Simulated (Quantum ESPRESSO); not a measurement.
# BN (2H polytype, cell built by hand): band edges, effective masses and transport, part 2 of 5

How do electrons and holes move in BN (2H polytype, cell built by hand)? Find the band edges, their curvature and the transport coefficients against doping.

Quantum ESPRESSO 7.5; DFT PBEsol, scalar-relativistic, plane waves, GBRV ultrasoft pseudopotentials.

So far, gap on the ground-state mesh (eV): step 2 (a first look on a coarse mesh) 5.02.

### Step 3. Relaxation

Band edges move by tens of meV for each per cent of volume, so cell and ions are relaxed before anything is read from the bands.

relax.in reads:

```
&CONTROL
  calculation   = 'vc-relax'
  prefix        = 'x'
  outdir        = './tmp'
  pseudo_dir    = './pseudo'
  tprnfor       = .true.
  tstress       = .true.
  forc_conv_thr = 2.0d-05
  etot_conv_thr = 1.0d-07
  nstep         = 40
/
&SYSTEM
  ibrav       = 0
  nat         = 4
  ntyp        = 2
  ecutwfc     = 45.0
  ecutrho     = 270.0
  occupations = 'fixed'
  nbnd        = 10
/
&ELECTRONS
  conv_thr         = 1.0d-11
  mixing_beta      = 0.7
  electron_maxstep = 100
/
&IONS
/
&CELL
  press_conv_thr = 0.1
/
ATOMIC_SPECIES
 B      10.8100  B.upf
 N      14.0070  N.upf
CELL_PARAMETERS angstrom
     2.550000000    0.000000000    0.000000000
    -1.275000000    2.208365000    0.000000000
     0.000000000    0.000000000    4.164133000
ATOMIC_POSITIONS crystal
 B      0.333333000   0.666667000   0.000000000
 B      0.666667000   0.333333000   0.500000000
 N      0.333333000   0.666667000   0.375000000
 N      0.666667000   0.333333000   0.875000000
K_POINTS automatic
 9 9 6 0 0 0
```

Launch:

```bash
$ OMP_NUM_THREADS=1 mpirun -n 4 pw.x -nk 4 -in relax.in > relax.out
```

Log:

```text
[banner, memory and clock lines left out]
Program PWSCF v.7.5

     Message from routine setup:
     using ibrav=0 with symmetry is DISCOURAGED, use correct ibrav instead

     G-vector sticks info

     bravais-lattice index     =            0
     lattice parameter (alat)  =       4.8188  a.u.
     unit-cell volume          =     158.2458 (a.u.)^3
     number of atoms/cell      =            4
     number of atomic types    =            2
     number of electrons       =        16.00
     number of Kohn-Sham states=           10
     kinetic-energy cutoff     =      45.0000  Ry
     charge density cutoff     =     270.0000  Ry
     scf convergence threshold =      1.0E-11
     mixing beta               =       0.7000
     number of iterations used =            8  plain     mixing
     energy convergence thresh.=      1.0E-07
     force convergence thresh. =      2.0E-05
     press convergence thresh. =      1.0E-01
     Exchange-correlation= SLA  PW   PSX  PSC
                           (   1   4  10   8   0   0   0)
     nstep                     =           40

     celldm(1)=   4.818802  celldm(2)=   0.000000  celldm(3)=   0.000000
     celldm(4)=   0.000000  celldm(5)=   0.000000  celldm(6)=   0.000000

     crystal axes: (cart. coord. in units of alat)
               a(1) = (   1.000000   0.000000   0.000000 )
               a(2) = (  -0.500000   0.866025   0.000000 )
               a(3) = (   0.000000   0.000000   1.632993 )

     reciprocal axes: (cart. coord. in units 2 pi/alat)
               b(1) = (  1.000000  0.577350 -0.000000 )
               b(2) = (  0.000000  1.154700  0.000000 )
               b(3) = (  0.000000 -0.000000  0.612372 )

     PseudoPot. # 1 for B  read from file:
     ./pseudo/B.upf
     Pseudo is Ultrasoft + core correction, Zval =  3.0
     Using radial grid of  781 points,  4 beta functions with:
                l(1) =   0
                l(2) =   0
                l(3) =   1
                l(4) =   1
     Q(r) pseudized with  8 coefficients,  rinner =    1.100   1.100   1.100

     PseudoPot. # 2 for N  read from file:
     ./pseudo/N.upf
     Pseudo is Ultrasoft + core correction, Zval =  5.0
     Using radial grid of  729 points,  4 beta functions with:
                l(1) =   0
                l(2) =   0
                l(3) =   1
                l(4) =   1
     Q(r) pseudized with  8 coefficients,  rinner =    0.900   0.900   0.900

     atomic species   valence    mass     pseudopotential
     B                 3.00    10.81000     B ( 1.00)
     N                 5.00    14.00700     N ( 1.00)

     12 Sym. Ops. (no inversion) found ( 6 have fractional translation)

   Cartesian axes

     site n.     atom                  positions (alat units)
         1        B      tau(   1) = (  -0.0000005   0.5773506   0.0000000  )
         2        B      tau(   2) = (   0.5000005   0.2886749   0.8164967  )
         3        N      tau(   3) = (  -0.0000005   0.5773506   0.6123725  )
         4        N      tau(   4) = (   0.5000005   0.2886749   1.4288692  )

     number of k points=    48
                       cart. coord. in units 2pi/alat
        k(    1) = (   0.0000000   0.0000000   0.0000000), wk =   0.0041152
        k(    2) = (   0.0000000   0.0000000   0.1020621), wk =   0.0082305
        k(    3) = (   0.0000000   0.0000000   0.2041241), wk =   0.0082305
        k(    4) = (   0.0000000   0.0000000  -0.3061862), wk =   0.0041152
        k(    5) = (   0.0000000   0.1283000   0.0000000), wk =   0.0246914
        k(    6) = (   0.0000000   0.1283000   0.1020621), wk =   0.0493827
        k(    7) = (   0.0000000   0.1283000   0.2041241), wk =   0.0493827
        k(    8) = (   0.0000000   0.1283000  -0.3061862), wk =   0.0246914
        k(    9) = (   0.0000000   0.2566001   0.0000000), wk =   0.0246914
        k(   10) = (   0.0000000   0.2566001   0.1020621), wk =   0.0493827
        k(   11) = (   0.0000000   0.2566001   0.2041241), wk =   0.0493827
        k(   12) = (   0.0000000   0.2566001  -0.3061862), wk =   0.0246914
        k(   13) = (   0.0000000   0.3849001   0.0000000), wk =   0.0246914
        k(   14) = (   0.0000000   0.3849001   0.1020621), wk =   0.0493827
        k(   15) = (   0.0000000   0.3849001   0.2041241), wk =   0.0493827
        k(   16) = (   0.0000000   0.3849001  -0.3061862), wk =   0.0246914
[...]
k(   41) = (   0.2222222   0.5132002   0.0000000), wk =   0.0493827
        k(   42) = (   0.2222222   0.5132002   0.1020621), wk =   0.0987654
        k(   43) = (   0.2222222   0.5132002   0.2041241), wk =   0.0987654
        k(   44) = (   0.2222222   0.5132002  -0.3061862), wk =   0.0493827
        k(   45) = (   0.3333333   0.5773502   0.0000000), wk =   0.0082305
        k(   46) = (   0.3333333   0.5773502   0.1020621), wk =   0.0164609
        k(   47) = (   0.3333333   0.5773502   0.2041241), wk =   0.0164609
        k(   48) = (   0.3333333   0.5773502  -0.3061862), wk =   0.0082305

     Dense  grid:    11801 G-vectors     FFT dimensions: (  25,  25,  48)

     Smooth grid:     6459 G-vectors     FFT dimensions: (  24,  24,  36)

     Initial potential from superposition of free atoms

     starting charge      15.9994, renormalised to      16.0000
     Starting wfcs are   16 randomized atomic wfcs

     per-process dynamical memory:    13.7 Mb

     Self-consistent Calculation

     iteration #  1     ecut=    45.00 Ry     beta= 0.70
     Davidson diagonalization with overlap
     ethr =  1.00E-02,  avg # of iterations =  2.3

     total energy              =     -53.16066318 Ry
     estimated scf accuracy    <       0.43046590 Ry

     iteration #  2     ecut=    45.00 Ry     beta= 0.70
     Davidson diagonalization with overlap
     ethr =  2.69E-03,  avg # of iterations =  2.0

     total energy              =     -53.27204902 Ry
     estimated scf accuracy    <       0.12645180 Ry

     iteration #  3     ecut=    45.00 Ry     beta= 0.70
     Davidson diagonalization with overlap
     ethr =  7.90E-04,  avg # of iterations =  2.0

     total energy              =     -53.28918614 Ry
     estimated scf accuracy    <       0.00248380 Ry

     iteration #  4     ecut=    45.00 Ry     beta= 0.70
     Davidson diagonalization with overlap
     ethr =  1.55E-05,  avg # of iterations =  5.0

     total energy              =     -53.29008630 Ry
     estimated scf accuracy    <       0.00180348 Ry

     iteration #  5     ecut=    45.00 Ry     beta= 0.70
     Davidson diagonalization with overlap
     ethr =  1.13E-05,  avg # of iterations =  2.0

     total energy              =     -53.29058211 Ry
[...]
-0.00000000  -0.00000000  -0.00000090           -0.00       -0.00       -0.13

     Energy error            =      9.1E-10 Ry
     Gradient error          =      1.2E-07 Ry/Bohr
     Cell gradient error     =      1.3E-01 kbar

     number of scf cycles    =   6
     number of bfgs steps    =   5

     enthalpy           old  =     -53.2912117370 Ry
     enthalpy           new  =     -53.2912117379 Ry

     CASE: enthalpy          _new < enthalpy          _old

     Message from routine bfgs :: compute_trust_radius:
     history already reset at previous step: stopping
     small trust_radius: resetting bfgs history

     new trust radius        =       0.0000568928 bohr
     new conv_thr            =            1.0E-13 Ry

     new unit-cell volume =    158.83448 a.u.^3 (    23.53684 Ang^3 )
     density =      3.50171 g/cm^3

CELL_PARAMETERS (angstrom)
   2.542222906  -0.000000000  -0.000000000
  -1.271111453   2.201629840  -0.000000000
   0.000000000   0.000000000   4.205234747

ATOMIC_POSITIONS (crystal)
B                0.3333330000        0.6666670000        0.0002685948
B                0.6666670000        0.3333330000        0.5002685948
N                0.3333330000        0.6666670000        0.3747314052
N                0.6666670000        0.3333330000        0.8747314052

     Writing config-only to output data dir ./tmp/x.save/ :
     XML data file
     NEW-OLD atomic charge density approx. for the potential
     New effective cutoffs (rho, wfc):  271.07   45.24

     per-process dynamical memory:    15.1 Mb

     Self-consistent Calculation

     iteration #  1     ecut=    45.00 Ry     beta= 0.70
     Davidson diagonalization with overlap
     ethr =  1.00E-06,  avg # of iterations =  2.0

     Threshold (ethr) on eigenvalues was too large:
     Diagonalizing with lowered threshold

     Davidson diagonalization with overlap
     ethr =  3.15E-12,  avg # of iterations =  2.4

     total energy              =     -53.29121174 Ry
     estimated scf accuracy    <          4.4E-10 Ry

     iteration #  2     ecut=    45.00 Ry     beta= 0.70
     Davidson diagonalization with overlap
     ethr =  2.74E-12,  avg # of iterations =  2.0

     total energy              =     -53.29121174 Ry
     estimated scf accuracy    <          5.2E-11 Ry

     iteration #  3     ecut=    45.00 Ry     beta= 0.70
     Davidson diagonalization with overlap
     ethr =  3.23E-13,  avg # of iterations =  2.0

     total energy              =     -53.29121174 Ry
     estimated scf accuracy    <          4.7E-12 Ry

     iteration #  4     ecut=    45.00 Ry     beta= 0.70
     Davidson diagonalization with overlap
     ethr =  1.00E-13,  avg # of iterations =  1.0

     total energy              =     -53.29121174 Ry
     estimated scf accuracy    <          1.6E-13 Ry

     iteration #  5     ecut=    45.00 Ry     beta= 0.70
     Davidson diagonalization with overlap
     ethr =  1.00E-13,  avg # of iterations =  1.0

     total energy              =     -53.29121174 Ry
     estimated scf accuracy    <          1.1E-13 Ry

     iteration #  6     ecut=    45.00 Ry     beta= 0.70
     Davidson diagonalization with overlap
     ethr =  1.00E-13,  avg # of iterations =  1.0

     End of self-consistent calculation

[...]
k =-0.0000-0.0000-0.3032 (   820 PWs)   bands (ev):

[...]
k = 0.1115 0.5791-0.0000 (   808 PWs)   bands (ev):

[...]
k = 0.1115 0.5791 0.1011 (   816 PWs)   bands (ev):

[...]
k = 0.1115 0.5791 0.2021 (   811 PWs)   bands (ev):

[...]
k = 0.1115 0.5791-0.3032 (   808 PWs)   bands (ev):

[...]
k = 0.2229 0.3861-0.0000 (   813 PWs)   bands (ev):

[...]
k = 0.2229 0.3861 0.1011 (   803 PWs)   bands (ev):

[...]
k = 0.2229 0.3861 0.2021 (   812 PWs)   bands (ev):

[...]
k = 0.2229 0.3861-0.3032 (   818 PWs)   bands (ev):

[...]
k = 0.2229 0.5148-0.0000 (   811 PWs)   bands (ev):

    -4.7255  -3.2775   2.2612   3.6839   4.5827   4.8498   6.7673   7.0709
    17.0272  22.1996

          k = 0.2229 0.5148 0.1011 (   812 PWs)   bands (ev):

    -4.6231  -3.3487   2.1290   3.2528   4.2761   5.6051   6.5386   7.5649
    17.6530  21.8911

          k = 0.2229 0.5148 0.2021 (   807 PWs)   bands (ev):

    -4.3391  -3.5799   1.9414   2.6915   4.1547   5.5873   7.1335   8.2744
    18.9910  20.7214

          k = 0.2229 0.5148-0.3032 (   800 PWs)   bands (ev):

    -3.9489  -3.9489   2.1284   2.1284   4.7375   4.7375   8.1571   8.1571
    19.8496  19.8496

          k = 0.3344 0.5791-0.0000 (   801 PWs)   bands (ev):

    -3.7310  -3.7309   1.9597   4.1052   4.1053   5.8251   5.8626   5.8627
    16.3005  24.8554

          k = 0.3344 0.5791 0.1011 (   810 PWs)   bands (ev):

    -3.6938  -3.6938   2.1386   3.4781   3.4781   5.4154   6.6579   6.6580
    17.0511  23.2593

          k = 0.3344 0.5791 0.2021 (   804 PWs)   bands (ev):

    -3.6159  -3.6159   2.6621   2.7307   2.7307   4.4849   7.7831   7.7831
    18.9556  21.3978

          k = 0.3344 0.5791-0.3032 (   798 PWs)   bands (ev):

    -3.5750  -3.5750   2.4453   2.4453   3.4823   3.4823   8.2840   8.2841
    20.6332  20.6332

     highest occupied, lowest unoccupied level (ev):    11.3510   16.3005

!    total energy              =     -53.29121174 Ry
     estimated scf accuracy    <          1.5E-14 Ry

     The total energy is the sum of the following terms:
     one-electron contribution =       9.16797748 Ry
     hartree contribution      =       7.16916207 Ry
     xc contribution           =     -16.94865328 Ry
     ewald contribution        =     -52.67969801 Ry

     convergence has been achieved in   6 iterations

     Forces acting on atoms (cartesian axes, Ry/au):

     atom    1 type  1   force =    -0.00000000   -0.00000000   -0.00000000
     atom    2 type  1   force =     0.00000000    0.00000000   -0.00000000
     atom    3 type  2   force =     0.00000000    0.00000000    0.00000000
     atom    4 type  2   force =     0.00000000   -0.00000000    0.00000000

     Total force =     0.000000     Total SCF correction =     0.000000
     SCF correction compared to forces is large: reduce conv_thr to get better values

     Computing stress (Cartesian axis) and pressure

          total   stress  (Ry/bohr**3)                   (kbar)     P=        0.07
   0.00000033   0.00000000   0.00000000            0.05        0.00        0.00
   0.00000000   0.00000033   0.00000000            0.00        0.05        0.00
  -0.00000000  -0.00000000   0.00000076           -0.00       -0.00        0.11

     Message from routine bfgs:
     history already reset at previous step: exiting
     Energy error            =      2.2E-10 Ry
     Gradient error          =      1.5E-09 Ry/Bohr
     Cell gradient error     =      1.1E-01 kbar

     bfgs failed after   7 scf cycles and   6 bfgs steps, convergence not achieved
     (criteria: energy <  1.0E-07 Ry, force <  2.0E-05 Ry/Bohr, cell <  1.0E-01 kbar)

     End of BFGS Geometry Optimization

     Final enthalpy           =     -53.2912117381 Ry

     File ./tmp/x.bfgs deleted, as requested
Begin final coordinates
     new unit-cell volume =    158.83448 a.u.^3 (    23.53684 Ang^3 )
     density =      3.50171 g/cm^3

CELL_PARAMETERS (angstrom)
   2.542222906  -0.000000000  -0.000000000
  -1.271111453   2.201629840  -0.000000000
   0.000000000   0.000000000   4.205234747

ATOMIC_POSITIONS (crystal)
B                0.3333330000        0.6666670000        0.0002685948
B                0.6666670000        0.3333330000        0.5002685948
N                0.3333330000        0.6666670000        0.3747314052
N                0.6666670000        0.3333330000        0.8747314052
End final coordinates

     Writing config-only to output data dir ./tmp/x.save/ :
     XML data file

     XML data file, charge density, pseudopotentials, collected wavefunctions
```

Wall time 11 s (4 MPI ranks of Arm Neoverse V1, shared host); peak memory 0.08 GiB.

Relaxation path:

| step | energy less that of the first step (eV) | largest force (eV/Å) | volume (Å³) |
| --- | --- | --- | --- |
| 1 | 0.0000 | 0.0249 | 23.45 |
| 2 | -0.0044 | 0.0344 | 23.64 |
| 3 | -0.0085 | 0.0092 | 23.53 |
| 4 | -0.0085 | 0.0014 | 23.55 |
| 5 | -0.0085 | 0.0004 | 23.54 |
| 6 | -0.0085 | 0.0000 | 23.54 |
| 7 | -0.0085 | 0.0000 | 23.54 |

| conventional cell, symmetrised | before | after | change |
| --- | --- | --- | --- |
| a (Å) | 2.550 | 2.542 | -0.3 % |
| b (Å) | 2.550 | 2.542 | -0.3 % |
| c (Å) | 4.164 | 4.205 | +1.0 % |
| volume (Å³/atom) | 5.86 | 5.88 | +0.4 % |

The relaxed structure:

```xyz
4
Lattice="2.5422 0.0000 0.0000 -1.2711 2.2016 0.0000 0.0000 0.0000 4.2052" Properties=species:S:1:pos:R:3 pbc="T T T"
B     0.0000    1.4678    0.0011
B     1.2711    0.7339    2.1037
N     0.0000    1.4678    1.5758
N     1.2711    0.7339    3.6785
```

This step gave:

```
free energy                  : -725.0639 eV
energy per atom              : -181.2660 eV
volume per atom              : 5.884 Å³
pressure                     : 0.007000 GPa
gap on the ground-state mesh : 4.949 eV
```

The cell grew by 0.4 % in volume.

(Continued in part 3 of 5.)

[Launcher and loader lines and one remark on files are left out of these logs.]

[Logs are printed without paths, hosts, clocks, repeated set-up lines and the standing remarks that a program may print on its own settings, such as how far it seeks lower states.]

[Hosts, paths, dates, database ids (printed as entryN), source tags and the programs' standing remarks are cut or masked in the printed files.]
